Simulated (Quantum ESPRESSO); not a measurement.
# SrTiO3(001), SrO on both faces: a series in the number of cells, part 15 of 16

Aim: how the results for SrTiO3(001), SrO on both faces change with the number of cells.

Quantum ESPRESSO 7.5; plane-wave DFT, PBE, GBRV ultrasoft pseudopotentials.

So far. Step 21 (Relaxation with pw.x, 4 cells): The relaxation lowers the energy by 17 meV an atom. Step 25 (Relaxing the ions, 5 cells): The relaxation lowers the energy by 14 meV an atom.

### Step 26. SCF with pw.x, 5 cells

Contents of m4.f0.in:

```
&control
  prefix = 'm4.f0'
  outdir = './out'
  pseudo_dir = './pseudo'
  calculation = 'scf'
  tprnfor = .true.
  tefield = .true.
  dipfield = .true.
/
&system
  ibrav = 0
  nat = 27
  ntyp = 3
  ecutwfc = 40
  ecutrho = 200
  occupations = 'fixed'
  edir = 3
  emaxpos = 0.97
  eopreg = 0.04
  eamp = 0.0
  nbnd = 112
/
&electrons
  conv_thr = 1e-09
  mixing_beta = 0.4
  electron_maxstep = 120
  mixing_mode = 'plain'
/
ATOMIC_SPECIES
  Sr  87.6200  sr_pbe_v1.uspp.F.UPF
  O   15.9990  o_pbe_v1.2.uspp.F.UPF
  Ti  47.8670  ti_pbe_v1.4.uspp.F.UPF
CELL_PARAMETERS angstrom
  3.93683456500000 0.00000000000000 0.00000000000000
  0.00000000000000 3.93683456500000 0.00000000000000
  0.00000000000000 0.00000000000000 35.67131826662437
ATOMIC_POSITIONS crystal
  Sr  0.000000000000 0.000000000000 0.229808464800
  O   0.500000000000 0.500000000000 0.223498988800
  Ti  0.500000000000 0.500000000000 0.277187867100
  O   0.500000000000 0.000000000000 0.278516839300
  O   0.000000000000 0.500000000000 0.278516839300
  Sr  0.000000000000 0.000000000000 0.335999804000
  O   0.500000000000 0.500000000000 0.334353988100
  Ti  0.500000000000 0.500000000000 0.389213159300
  O   0.500000000000 0.000000000000 0.389505922200
  O   0.000000000000 0.500000000000 0.389505922200
  Sr  0.000000000000 0.000000000000 0.445085630800
  O   0.500000000000 0.500000000000 0.444788291600
  Ti  0.500000000000 0.500000000000 0.500000000000
  O   0.500000000000 0.000000000000 0.500000000000
  O   0.000000000000 0.500000000000 0.500000000000
  Sr  0.000000000000 0.000000000000 0.554914369200
  O   0.500000000000 0.500000000000 0.555211708400
  Ti  0.500000000000 0.500000000000 0.610786840700
  O   0.500000000000 0.000000000000 0.610494077800
  O   0.000000000000 0.500000000000 0.610494077800
  Sr  0.000000000000 0.000000000000 0.664000196000
  O   0.500000000000 0.500000000000 0.665646011900
  Ti  0.500000000000 0.500000000000 0.722812132900
  O   0.500000000000 0.000000000000 0.721483160700
  O   0.000000000000 0.500000000000 0.721483160700
  Sr  0.000000000000 0.000000000000 0.770191535200
  O   0.500000000000 0.500000000000 0.776501011200
K_POINTS automatic
  4 4 1 0 0 0
```

Started as:

```console
OMP_NUM_THREADS=1 mpirun -n 8 pw.x -nk 1 -in m4.f0.in > m4.f0.out
```

Log:

```text
[banner, memory and clock lines left out]
Program PWSCF v.7.5 starts
[...]
number of electrons       =       216.00
     number of Kohn-Sham states=          112
     kinetic-energy cutoff     =      40.0000  Ry
     charge density cutoff     =     200.0000  Ry
[...]
number of k points=    10
[...]
Dense  grid:   178227 G-vectors     FFT dimensions: (  36,  36, 320)
[...]
negative rho (up, down):  4.000E-01 0.000E+00
[...]
Starting wfcs are  192 randomized atomic wfcs
[...]
negative rho (up, down):  3.909E-01 0.000E+00
[...]
estimated scf accuracy    <     242.67600337 Ry
[...]
negative rho (up, down):  3.808E-01 0.000E+00
[...]
estimated scf accuracy    <   36962.18815400 Ry
[...]
negative rho (up, down):  3.794E-01 0.000E+00
[...]
estimated scf accuracy    <    8232.44355495 Ry
[...]
negative rho (up, down):  3.785E-01 0.000E+00
[...]
estimated scf accuracy    <   60948.37213574 Ry
[...]
negative rho (up, down):  3.800E-01 0.000E+00
[...]
estimated scf accuracy    <      61.43377746 Ry
[...]
negative rho (up, down):  3.822E-01 0.000E+00
[...]
estimated scf accuracy    <      11.70166289 Ry
[...]
negative rho (up, down):  3.854E-01 0.000E+00
[...]
estimated scf accuracy    <       7.82085591 Ry
[...]
negative rho (up, down):  3.967E-01 0.000E+00
[...]
estimated scf accuracy    <       5.41393099 Ry
[...]
negative rho (up, down):  3.982E-01 0.000E+00
[...]
estimated scf accuracy    <       1.70325752 Ry
[...]
negative rho (up, down):  4.022E-01 0.000E+00
[...]
estimated scf accuracy    <       1.18525494 Ry
[...]
negative rho (up, down):  4.038E-01 0.000E+00
[...]
estimated scf accuracy    <       0.74065581 Ry
[...]
negative rho (up, down):  4.045E-01 0.000E+00
[...]
estimated scf accuracy    <       0.46873879 Ry
[...]
negative rho (up, down):  4.039E-01 0.000E+00
[...]
estimated scf accuracy    <       0.18609323 Ry
[...]
negative rho (up, down):  4.029E-01 0.000E+00
[...]
estimated scf accuracy    <       0.07229894 Ry
[...]
negative rho (up, down):  4.033E-01 0.000E+00
[...]
estimated scf accuracy    <       0.03205670 Ry
[...]
negative rho (up, down):  4.030E-01 0.000E+00
[...]
estimated scf accuracy    <       0.02732535 Ry
[...]
negative rho (up, down):  4.037E-01 0.000E+00
[...]
estimated scf accuracy    <       0.00245073 Ry
[...]
negative rho (up, down):  4.050E-01 0.000E+00
[...]
estimated scf accuracy    <       0.00112961 Ry
[...]
negative rho (up, down):  4.067E-01 0.000E+00
[...]
estimated scf accuracy    <       0.00029162 Ry
[...]
negative rho (up, down):  4.066E-01 0.000E+00
[...]
estimated scf accuracy    <       0.00013723 Ry
[...]
negative rho (up, down):  4.068E-01 0.000E+00
[...]
estimated scf accuracy    <       0.00002857 Ry
[...]
negative rho (up, down):  4.068E-01 0.000E+00
[...]
estimated scf accuracy    <       0.00000795 Ry
[...]
negative rho (up, down):  4.067E-01 0.000E+00
[...]
estimated scf accuracy    <       0.00000208 Ry
[...]
negative rho (up, down):  4.067E-01 0.000E+00
[...]
estimated scf accuracy    <       0.00000048 Ry
[...]
negative rho (up, down):  4.067E-01 0.000E+00
[...]
estimated scf accuracy    <       0.00000016 Ry
[...]
negative rho (up, down):  4.067E-01 0.000E+00
[...]
estimated scf accuracy    <       0.00000004 Ry
[...]
negative rho (up, down):  4.067E-01 0.000E+00
[...]
Total length         64.7127 bohr
[...]
estimated scf accuracy    <       0.00000001 Ry
[...]
negative rho (up, down):  4.067E-01 0.000E+00
[...]
Computed dipole along edir(3) :
        Dipole               -0.0000 Ry au,         -0.0000 Debye
        Dipole field         -0.0000 Ry au,
        Potential amp.        0.0000 Ry
        Total length         64.7127 bohr
[...]
highest occupied, lowest unoccupied level (ev):     4.5829    6.2195
!    total energy              =   -1537.69925651 Ry
     estimated scf accuracy    <          8.5E-10 Ry
[...]
one-electron contribution =  -20171.95285185 Ry
     hartree contribution      =   10163.10060696 Ry
     xc contribution           =    -317.70919300 Ry
     ewald contribution        =    8788.86218137 Ry
     electric field correction =       0.00000000 Ry
     convergence has been achieved in  28 iterations
     negative rho (up, down):  4.067E-01 0.000E+00
[...]
Total force =     0.000077     Total SCF correction =     0.000071
[...]
```

It took 10 min on 8 MPI ranks of Arm Neoverse N1, shared host; peak memory 1.7 GiB.

This step gave:

| Item | Value |
| --- | --- |
| dipole along the normal | 0 e·Å |
| conduction bottom, on the run's zero | 6.220 eV |
| gap by band count | 1.637 eV |

### Step 27. Ground state, 5 cells: field 0.1 V/Å

m4.f1.in, as its differences from the input of step 26:

```diff
@@ -1,3 +1,3 @@
 &control
-  prefix = 'm4.f0'
+  prefix = 'm4.f1'
   outdir = './out'
@@ -19,3 +19,3 @@
   eopreg = 0.04
-  eamp = 0.0
+  eamp = 0.00194469
   nbnd = 112
@@ -27,2 +27,3 @@
   mixing_mode = 'plain'
+  startingpot = 'file'
 /
```

Started as:

```console
cp -r out/m4.f0.save out/m4.f1.save
OMP_NUM_THREADS=1 mpirun -n 8 pw.x -nk 1 -in m4.f1.in > m4.f1.out
```

Log:

```text
[banner, memory and clock lines left out]
Program PWSCF v.7.5 starts
[...]
number of electrons       =       216.00
     number of Kohn-Sham states=          112
     kinetic-energy cutoff     =      40.0000  Ry
     charge density cutoff     =     200.0000  Ry
[...]
number of k points=    10
[...]
Dense  grid:   178227 G-vectors     FFT dimensions: (  36,  36, 320)
[...]
The initial density is read from file :
[...]
negative rho (up, down):  4.067E-01 0.000E+00
[...]
Starting wfcs are  192 randomized atomic wfcs
[...]
negative rho (up, down):  4.066E-01 0.000E+00
[...]
estimated scf accuracy    <       0.01969721 Ry
[...]
negative rho (up, down):  4.066E-01 0.000E+00
[...]
estimated scf accuracy    <       0.04973260 Ry
[...]
negative rho (up, down):  4.066E-01 0.000E+00
[...]
estimated scf accuracy    <       0.00019959 Ry
[...]
negative rho (up, down):  4.066E-01 0.000E+00
[...]
estimated scf accuracy    <       0.00001367 Ry
[...]
negative rho (up, down):  4.066E-01 0.000E+00
[...]
estimated scf accuracy    <       0.00000341 Ry
[...]
negative rho (up, down):  4.066E-01 0.000E+00
[...]
estimated scf accuracy    <       0.00000025 Ry
[...]
negative rho (up, down):  4.066E-01 0.000E+00
[...]
estimated scf accuracy    <       0.00000016 Ry
[...]
negative rho (up, down):  4.066E-01 0.000E+00
[...]
estimated scf accuracy    <       0.00000004 Ry
[...]
negative rho (up, down):  4.067E-01 0.000E+00
[...]
estimated scf accuracy    <          4.6E-09 Ry
[...]
negative rho (up, down):  4.067E-01 0.000E+00
[...]
estimated scf accuracy    <          1.5E-09 Ry
[...]
negative rho (up, down):  4.067E-01 0.000E+00
[...]
Computed dipole along edir(3) :
        Dipole                0.3031 Ry au,          0.7705 Debye
        Dipole field          0.0010 Ry au,
        E field amplitude [Ha a.u.]:  1.9447E-03
        Potential amp.        0.1195 Ry
        Total length         64.7127 bohr
[...]
highest occupied, lowest unoccupied level (ev):     4.6065    6.1088
!    total energy              =   -1537.69984594 Ry
     estimated scf accuracy    <          2.1E-10 Ry
[...]
one-electron contribution =  -20171.94287870 Ry
     hartree contribution      =   10163.09084877 Ry
     xc contribution           =    -317.70912786 Ry
     ewald contribution        =    8788.86218137 Ry
     electric field correction =      -0.00086952 Ry
     convergence has been achieved in  11 iterations
     negative rho (up, down):  4.067E-01 0.000E+00
[...]
Total force =     0.014253     Total SCF correction =     0.000063
[...]
```

The job ended after 3.5 min (8 MPI ranks; peak memory 1.7 GiB; 28 min of CPU time).

Numbers from this step:

```
free energy                          : -20921.4722 eV
dipole along the normal              : 0.1604 e·Å
valence top, on the run's zero       : 4.606 eV
conduction bottom, on the run's zero : 6.109 eV
gap by band count                    : 1.502 eV
```

(Part 15 of 16 ends here.)

[Logs are printed without paths, hosts, clocks, repeated set-up lines and the standing remarks that a program may print on its own settings, such as how far it seeks lower states.]

[Hosts, paths, dates, database ids (printed as entryN), source tags and the programs' standing remarks are cut or masked in the printed files.]

[Maps of the electrostatic potential energy from the unnamed code leave out the sawtooth potential of an applied field or a dipole correction, so their vacuum need not be flat; planar profiles and work functions include it.]
